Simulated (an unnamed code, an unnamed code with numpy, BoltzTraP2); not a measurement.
### What limits the mobility in KMgBr3 (invented, perovskite type)

The structure is cubic, space group Pm-3m (No. 221). The conventional cell has a = 5.361 Å, b = 5.361 Å, c = 5.361 Å, α = 90.00°, β = 90.00°, γ = 90.00°. Nearest to K lie 12 Br at 3.79 Å. Nearest to Mg lie 6 Br at 2.68 Å. Br has 2 Mg at 2.68 Å and 4 K at 3.79 Å nearest. Farther neighbours and most contacts between anions are not listed.

```
K Mg Br
1.0
     5.36058    0.00000    0.00000
     0.00000    5.36058    0.00000
     0.00000    0.00000    5.36058
K Mg Br
1 1 3
Cartesian
  0.0000 0.0000 0.0000
  2.6803 2.6803 2.6803
  2.6803 2.6803 0.0000
  2.6803 0.0000 2.6803
  0.0000 2.6803 2.6803
```

```yaml
method: DFT PBE, scalar-relativistic, plane waves, PAW
program: the unnamed code and the unnamed code with numpy post-processing
settings_of_one_run: cutoff 420 eV, 4×4×4 k-mesh, fixed occupations
cost: 3 runs, 14 s in all on 4 threads of AMD EPYC 9R45, shared host (the runs of this entry)
notes: The structure was built from a prototype and need not be the compound’s stable phase. The continuum model cannot tell whether a carrier traps itself on a few atoms, as holes do in many halides and oxides. These are closed-form models on parabolic, isotropic bands, good for trends. They leave out intervalley, optical deformation and piezoelectric scattering, so where polar coupling is weak the mobilities can be several times too high, for holes up to ten times. Semilocal functionals usually give gaps that are too small, and light masses that are too light along with them. Spin–orbit coupling is left out, which can shift and split bands of the heavier elements. The structure was built on a prototype and is not known to exist; its stability against other structures was not tested.
electron_polaron: α = 3.47, binding 92 meV, Hellwarth mobility (polar modes) 20.5 cm²/Vs at 300 K
hole_polaron: α = 11.4, binding 422 meV, Hellwarth mobility (polar modes) 0.127 cm²/Vs at 300 K
electron_hydrogenic_level: 3.14 meV, effective-mass donor or acceptor, conductivity mass and static constant
electron_bohr_radius: 67 Å
hole_hydrogenic_level: 18.1 meV, effective-mass donor or acceptor, conductivity mass and static constant
hole_bohr_radius: 11.7 Å
wannier_exciton_binding: 312, 2.68 meV, with eps_inf and with eps_static
```

The electron couples with intermediate strength. The hole couples strongly (α over 6): the continuum model fails near the lattice spacing, and a small polaron is likely.

[Launcher and loader lines and one remark on files are left out of these logs.]

[Logs are printed without paths, hosts, clocks, repeated set-up lines and the standing remarks that a program may print on its own settings, such as how far it seeks lower states.]

[Hosts, paths, dates, database ids (printed as entryN), source tags and the programs' standing remarks are cut or masked in the printed files.]
